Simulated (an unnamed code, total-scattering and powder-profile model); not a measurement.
# Local structure from G(r)

The sample is crystalline Be3N. Simulated PDF in the usual small-box form: Gaussian pair peaks weighted by bi bj/⟨b⟩² (atomic numbers for X-rays), the baseline −4πρ₀r, resolution damping and a Fourier cut at Qmax. Settings: X-ray weights (bi = Z), Uiso N 0.0136, Be 0.0167 Å², Qmax 35 Å⁻¹, Qdamp 0.045 Å⁻¹, Qbroad 0 Å⁻¹, δ₂ 0 Å², r up to 12.0 Å.

```text
 1.00  -1.66   1.20  -1.94   1.40  -1.49   1.60   1.09
 1.80   1.57   2.00  -1.44   2.20  -0.84   2.40   1.64
 2.60  -0.30   2.80  -1.60   3.00   0.69   3.20   1.49
 3.40  -0.75   3.60  -2.29   3.80  -0.32   4.00   2.01
 4.20   2.56   4.40  -0.43   4.60   0.62   4.80   0.53
 5.00  -1.35   5.20  -0.73   5.40  -2.31   5.60  -1.64
 5.80   0.56   6.00   1.24   6.20   3.55   6.40   1.34
 6.60  -2.53   6.80  -2.64   7.00  -1.39   7.20  -0.23
 7.40   2.07   7.60   3.62   7.80   2.47   8.00  -0.56
 8.20  -2.24   8.40  -1.24   8.60  -1.73   8.80  -1.94
 9.00  -0.31   9.20   1.13   9.40   1.01   9.60   0.08
 9.80  -0.43  10.00   0.75  10.20   4.04  10.40   2.24
10.60  -2.66  10.80  -4.09  11.00  -1.27  11.20   0.70
11.40   1.26  11.60   0.97  11.80   0.89  12.00  -1.07
```
(pairs of r in Å and G in Å⁻²)

Q: Which pairs make the first peaks, at what distances and how many?

| maximum (Å) | G (Å⁻²) | heaviest pairs near it |
| --- | --- | --- |
| 1.72 | 2.1 | N–Be 1.729 Å, 6 per N on average |
| 2.42 | 1.7 | Be–Be 2.377 to 2.461 Å, 12 per Be on average |
| 3.15 | 1.6 | N–Be 3.261 Å, 6 per N on average; N–N 3.131 Å, 6 per N on average |
| 4.13 | 2.9 | Be–Be 4.164 to 4.260 Å, 18 per Be on average; N–Be 4.101 Å, 6 per N on average; N–N 4.213 Å, 6 per N on average |

Weights bi bj/⟨b⟩² an atom pair: N–N 2.17, N–Be 1.24, Be–Be 0.71.

Further pairs under 3.3 Å, not among the heaviest above: N–Be 2.962 Å, 6 per N.

Below the shortest distance G follows −4πρ₀r with ρ₀ = 0.1320 Å⁻³, a slope of -1.658 Å⁻³. The cut at Qmax adds ripples of period 2π/Qmax = 0.18 Å.

The structure:

Space group R-3c (no. 167), a = 4.2130 Å, c = 11.8315 Å.

| site | atom | x | y | z |
| --- | --- | --- | --- | --- |
| 6b | N | 2/3 | 1/3 | 1/3 |
| 18e | Be | 0.3257 | 0.3257 | 1/4 |

The structure is made up (other elements in a known structure type) and was relaxed with DFT (PBEsol) in that symmetry; it need not be stable.

The run (unnamed code, cell relaxation, PBEsol, Be3N, 8 atoms, k-mesh 7×7×7, cutoff 420 eV) took 6.3 s on 4 threads of AMD EPYC 7B13 (Zen 3), shared host.

[Logs are printed without paths, hosts, clocks, repeated set-up lines and the standing remarks that a program may print on its own settings, such as how far it seeks lower states.]

[A formula made up here can match a known compound.]
